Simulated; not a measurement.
# Sr3SnO (model cell, started as antiperovskite): phonons and vibrational spectra

Aim: the phonons of Sr3SnO (model cell, started as antiperovskite) at a cell relaxed beforehand at this level. After the zone centre comes a 2×2×2 q mesh on a 8×8×8 k mesh.

Program: an electronic-structure code. Level of theory: DFT PBEsol, scalar-relativistic, plane waves, PAW; PAW set soft_1. Results are calculated unless marked as measured.

## 1. The structure

The structure is cubic, space group Pm-3m (No. 221). The conventional cell has a = 5.092 Å, b = 5.092 Å, c = 5.092 Å, α = 90.00°, β = 90.00°, γ = 90.00°. Nearest to Sn lie 12 Sr at 3.60 Å. Nearest to O lie 6 Sr at 2.55 Å. Sr has 2 O at 2.55 Å nearest. Farther neighbours and most contacts between anions are not listed.

## 2. Modes at Γ

The cell comes from relaxations at this level that are not shown. The zone centre comes first: it holds the modes that light can see, as far as symmetry allows. No field response is asked, since the mesh shows no gap.

File input.yaml:

```yaml
crystal:
  lattice:
    - [5.0922358526, 0.0, 0.0]
    - [0.0, 5.0922358526, 0.0]
    - [0.0, 0.0, 5.0922358526]
  atoms:
    - { symbol: Sn, position: [0.0, 0.0, 0.0] }
    - { symbol: O, position: [0.5, 0.5, 0.5] }
    - { symbol: Sr, position: [0.5, 0.5, 0.0] }
    - { symbol: Sr, position: [0.5, 0.0, 0.5] }
    - { symbol: Sr, position: [0.0, 0.5, 0.5] }
kpoints:
  mp_grid: { grid: [8, 8, 8] }
hamiltonian:
  xc: pbesol
  pseudopotentials: { kind: paw, paw: { folder: soft_1 }, xc_functional: pbe }
scf:
  occupations: { method: methfessel_paxton, width: 0.2 }
output:
  eigenvalues: true
phonons:
  method: dfpt
```

The run is started by

```
dft run input.yaml --threads 4 --pin off --max-ram 16384MiB --backend cpu --events-out ev --progress --plain --runs-dir out
```

Numbers of over 12 decimals in the logs are rounded to 6 here.

Output:

```text
zone centre: on kpoints.mp_grid the ground state, and the responses unless they are solved on pairs of k-points, stand on 125 of the mesh's 512 k-points, reduced under 8 symmetry operations, with k and −k counted as one. Each operation leaves every solved displacement unchanged or reverses it
Engine: dft, aarch64-unknown-linux-gnu
Pseudopotentials: kind: paw
Pseudopotential: Sn, paw, valence charge 14, recommended cutoff 420 eV (normal), soft_1/Sn.paw
Pseudopotential: O, paw, valence charge 6, recommended cutoff 420 eV (normal), soft_1/O.paw
Pseudopotential: Sr, paw, valence charge 10, recommended cutoff 420 eV (normal), soft_1/Sr.paw
Functional definition: PBEsol
  exchange = pbesol_x
  correlation = pbesol_c
Crystal: 5 atoms, lattice volume = 132.046 Å³
Basis set: ecut = 420 eV, 2553 PW (Γ), exchange–correlation on 72×72×72 points (8 copies of the dense FFT grid, shifted against one another)
Bands: 30, of which v1, the nominal top of the filled ones, is band 25 counted from 1 (24 counted from 0)
Symmetry: 48 space group operations
k-points: 125 of 512 (irreducible under 8 space group operations)
Non-local potential: Sn, projectors of the file, l = 0: 2, l = 1: 2, l = 2: 2, l = 3: 1
Non-local potential: O, projectors of the file, l = 0: 2, l = 1: 2, l = 2: 1
Non-local potential: Sr, projectors of the file, l = 0: 3, l = 1: 2, l = 2: 2
PAW form: soft (Blöchl's): semilocal exchange-correlation on the pseudo side does not see the compensation charge
PAW frozen core: Sn, regenerated for the run's functional, and the local potential with it (the file was generated under x = pbe(κ = 0.804, μ = 0.219515), c = pbe(β = 0.066725))
PAW frozen core: O, regenerated for the run's functional, and the local potential with it (the file was generated under x = pbe(κ = 0.804, μ = 0.219515), c = pbe(β = 0.066725))
PAW frozen core: Sr, regenerated for the run's functional, and the local potential with it (the file was generated under x = pbe(κ = 0.804, μ = 0.219515), c = pbe(β = 0.066725))
PAW one-centre angular grid: Sn, 590 points (default); XC on 64 Gauss nodes
PAW one-centre angular grid: O, 110 points (default); XC on 64 Gauss nodes
PAW one-centre angular grid: Sr, 110 points (default); XC on 64 Gauss nodes
Initial density: superposition of atomic densities (chi_scale 0.1, normalization cell, long waves kept (reshape's long-wave potential 0.00 eV rms))
Initial wavefunctions: pseudopotential atomic-orbital guess
Functional: x = pbesol(κ = 0.804, μ = 0.123457), c = pbesol(β = 0.046)
SCF iter   1: F=—  HF=-16995.416485 eV  |F-HF|=—  |Δ(HF+E_count)|=         —  Δρ=1.04e-1  dr2=1.53e1  ethr=3.10e-3  ⟨swp⟩=9.8  Hψ=48901  notcnv=0
automatic band count: the SCF goes on with 35 bands, as 30 were too few: they end inside the smearing window of the response
preconditioner: auto → Kerker (q_TF=auto, 2.321 Å⁻¹)  [metal: Δε(μ)=0.002 eV  Ē_g=15.990 eV  σ=0.200 eV  W_gap=0.01  n_scr=26 (ndim 8)  ℏωp=21.4 eV  f_vac=0.000  D(μ)=0.33/eV (n_scr^D=0)]
SCF iter   2: F=—  HF=-16993.083977 eV  |F-HF|=—  |Δ(HF+E_count)|=    2.33e0  S|Δr|=    0.00e0  Δρ=3.31e-2  dr2=2.04e0  ethr=3.10e-3  ⟨swp⟩=3.0  Hψ=9606  notcnv=0  defer=511
preconditioner: auto → Resta (q_TF=auto, 2.321 Å⁻¹)  ε∞=2.7  [insulator: Δε(μ)=0.260 eV  Ē_g=16.380 eV  σ=0.200 eV  W_gap=0.67  n_scr=26 (ndim 8)  ℏωp=21.4 eV  f_vac=0.000  D(μ)=0.26/eV (n_scr^D=0)  ε∞_Penn≈2.7]
SCF iter   3: F=—  HF=-16992.752661 eV  |F-HF|=—  |Δ(HF+E_count)|=   3.31e-1  S|Δr|=    0.00e0  Δρ=7.16e-3  dr2=1.44e-1  ethr=3.10e-3  ⟨swp⟩=2.3  Hψ=6172  notcnv=0  defer=529
SCF iter   4: F=—  HF=-16992.720757 eV  |F-HF|=—  |Δ(HF+E_count)|=   3.19e-2  S|Δr|=    0.00e0  Δρ=1.63e-3  dr2=3.10e-3  ethr=2.88e-4  ⟨swp⟩=2.2  Hψ=7426  notcnv=0  defer=507
SCF iter   5: F=—  HF=-16992.720500 eV  |F-HF|=—  |Δ(HF+E_count)|=   2.57e-4  S|Δr|=    0.00e0  Δρ=4.35e-4  dr2=2.19e-4  ethr=6.20e-6  ⟨swp⟩=2.2  Hψ=7126  notcnv=0  defer=501
SCF iter   6: F=—  HF=-16992.720527 eV  |F-HF|=—  |Δ(HF+E_count)|=   2.74e-5  S|Δr|=    0.00e0  Δρ=1.30e-4  dr2=3.03e-5  ethr=4.37e-7  ⟨swp⟩=2.0  Hψ=6629  notcnv=0  defer=501
SCF iter   7: F=—  HF=-16992.720519 eV  |F-HF|=—  |Δ(HF+E_count)|=   8.57e-6  S|Δr|=    0.00e0  Δρ=2.90e-5  dr2=1.39e-6  ethr=6.05e-8  ⟨swp⟩=2.0  Hψ=6626  notcnv=0  defer=501
SCF iter   8: F=—  HF=-16992.720518 eV  |F-HF|=—  |Δ(HF+E_count)|=   1.76e-7  S|Δr|=    0.00e0  Δρ=6.70e-6  dr2=9.22e-8  ethr=2.78e-9  ⟨swp⟩=2.1  Hψ=4694  notcnv=0  defer=501
SCF iter   9: F=—  HF=-16992.720518 eV  |F-HF|=—  |Δ(HF+E_count)|=   2.66e-9  S|Δr|=    0.00e0  Δρ=1.04e-6  dr2=1.49e-9  ethr=1.84e-10  ⟨swp⟩=2.0  Hψ=4863  notcnv=0  defer=501
SCF iter  10: F=—  HF=-16992.720518 eV  |F-HF|=—  |Δ(HF+E_count)|=  4.15e-10  S|Δr|=    0.00e0  Δρ=1.68e-7  dr2=2.51e-11  ethr=2.98e-12  ⟨swp⟩=2.1  Hψ=6901  notcnv=0  defer=501
SCF iter  11: F=-16992.720518 eV  HF=-16992.720518 eV  |F-HF|=1.09e-11  |Δ(HF+E_count)|=  3.64e-12  S|Δr|=    0.00e0  Δρ=7.34e-8  dr2=5.52e-12  ethr=1.00e-12  ⟨swp⟩=16.6  Hψ=30089  notcnv=0
SCF 1 converged in 11 iterations: F = -16992.720518 eV  dr2 = 5.52e-12
  greatest PAW one-centre occupation: 0.990 electrons in one spin orbital (limit 2), on the Sn atom at site 0 (counted from 0), in its partial waves of l = 2
DFPT response loops at Γ: preconditioner auto → Kerker (q_TF=auto, 2.321 Å⁻¹) (partly filled bands, converged f_vac=0.000); β = 1.00, the filter's whole step (`scf.mixing.beta` (0.50) is not read by the response loops under this deck's `scf.mixing.preconditioner`; to damp them name `kerker` or `kerker_dos`, under which they read `scf.mixing.beta`, and type it under 1.00, their step now; both keys bind the ground state too); Broyden in place of MSR1
SCF converged after 11 iterations
Stability not checked: this state was not tested for a lower state beside it, because cold or Methfessel-Paxton smearing, or corrected tetrahedra, fill the levels in a way that the test cannot read (fill_not_monotonic; see scf.lower_state_search)
Free energy (F): -16992.720518 eV
Harris-Foulkes:  -16992.720518 eV  (|F-HF|=1.09e-11)
Internal energy: -16992.720954 eV  (E = F + TS)
E sigma→0 (E₀):  -16992.720627 eV
Entropy (-TS):   0.000436 eV (0.087 meV/atom)
Fermi energy:    9.435821 eV
--- Per-component energies (eV) ---
  E_band       = -346.030814
  E_kinetic    = 1039.121400
  E_local      = -3415.816490  (includes V_loc(G=0)·N_el)
  E_nonlocal   = 902.008071
  E_hartree    = 1132.905923
  E_xc         = -719.052419
  E_vxc        = -640.563719  (∫ρ·V_xc dr)
  E_paw        = -12373.114367  (= ΣΔE_a)
  E_vpaw       = -496.592975  (= ΣTr[D̂ρ^β])
  E_aug_tail   = 0.001010  (compensation charges beyond the density's cutoff)
  E_ewald      = -3559.497253
  E_core_change = 0.723171  (= ΣΔE_core)
  E_smearing   = 0.000436  (= −TS)
  E_closure    = 0.000000  (closes the sum)
  Σ components = -16992.720518   (vs F -16992.720518, Δ=0.00e0)
--- Band table (eV; the first three rows and the last of 125) ---
  k-point 0: bands = [... 21 lower, 5.9763, 9.3262, 9.3262, 9.6377, 9.6377, 9.6377, 10.0561, 10.0561, ... 6 higher]
  k-point 1: bands = [... 21 lower, 5.9559, 8.5283, 9.3180, 9.3180, 9.4603, 10.0040, 10.1114, 10.4965, ... 6 higher]
  k-point 2: bands = [... 21 lower, 5.9084, 7.5658, 8.9702, 8.9702, 9.8380, 10.2640, 10.4618, 11.2089, ... 6 higher]
  k-point 124: bands = [... 21 lower, 4.4909, 8.4793, 8.4793, 8.4793, 10.3823, 10.3823, 10.3823, 12.3631, ... 6 higher]
--- Phonons (Γ-DFPT): 4 representative perturbations + reference, on 125 of 512 k-points (Σ response iterations 12) ---
  k mesh reduced under 8 symmetry operations, with k and −k counted as one. Each operation leaves every solved displacement unchanged or reverses it
  ASR residual: 9.141e-5 → 0.000e0 eV/Å²; symmetrization residual: 2.845e-6 eV/Å²
  ASR residual per site (eV/Å²): 1.18e-5 9.14e-5 6.63e-5 6.63e-5 6.63e-5
  Γ frequencies (cm⁻¹): 0.00 0.00 0.00 85.44 85.44 85.44 85.47 85.47 85.47 160.40 160.40 160.40 246.71 246.71 246.71
  non-analytic LO–TO correction: not included (Born effective charges unavailable; polar crystals: no LO–TO splitting at Γ)
```

Wall time 70 s (4 threads of Arm Neoverse V1, shared host); peak memory 1.8 GiB; 4.5 min of CPU time.

The column dr2 measures how far the density is from self-consistency, as an energy; F and HF (Harris–Foulkes) agree once it is small.

This step gave:

| Property | Result |
| --- | --- |
| volume per atom | 26.41 Å³ |
| gap on the k-mesh | 0 eV |
| sum-rule residual before enforcement | 9.14e-5 eV/Å² |
| point group | m-3m |
| highest optical mode at the zone centre (no LO-TO term) | 246.7 cm⁻¹ |
| lowest optical zone-centre mode | 85.44 cm⁻¹ |

Patterns of degenerate modes are one choice out of their space. Modes at Γ, with each element's share of the kinetic energy:

```
mode  frequency (cm⁻¹)  symmetry  Sn %  O %  Sr %
   1               0.0  acoustic    30    4    66
   2               0.0  acoustic    30    4    66
   3               0.0  acoustic    30    4    66
   4              85.4       T1u    70    0    30
   5              85.4       T1u    70    0    30
   6              85.4       T1u    70    0    30
   7              85.5       T2u     0    0   100
   8              85.5       T2u     0    0   100
   9              85.5       T2u     0    0   100
  10             160.4       T1u     0    0   100
  11             160.4       T1u     0    0   100
  12             160.4       T1u     0    0   100
  13             246.7       T1u     0   96     4
  14             246.7       T1u     0   96     4
  15             246.7       T1u     0   96     4
```

Displacements in mode 5 (85.4 cm⁻¹), the largest set to 1:
```
Sn1 -0.21  0.34  1.00
O2   0.04 -0.06 -0.19
Sr3  0.09 -0.15 -0.45
Sr4  0.09 -0.15 -0.44
Sr5  0.10 -0.15 -0.44
```

Displacements in mode 13 (246.7 cm⁻¹), the largest set to 1:
```
Sn1  0.00 -0.01 -0.02
O2   0.00  0.31  1.00
Sr3  0.00 -0.02 -0.05
Sr4  0.00 -0.02 -0.05
Sr5  0.00 -0.02 -0.05
```

Before it was imposed, the acoustic sum rule was missed by 9.1e-5 eV/Å². Small misses are needed for a sound result but don't prove that mesh and cutoff are converged. The lowest optical mode is real, 85.4 cm⁻¹.

(Continued in part 2 of 2.)

[Logs are printed without paths, hosts, clocks, repeated set-up lines and the standing remarks that a program may print on its own settings, such as how far it seeks lower states.]

[Hosts, paths, dates, database ids (printed as entryN), source tags and the programs' standing remarks are cut or masked in the printed files.]
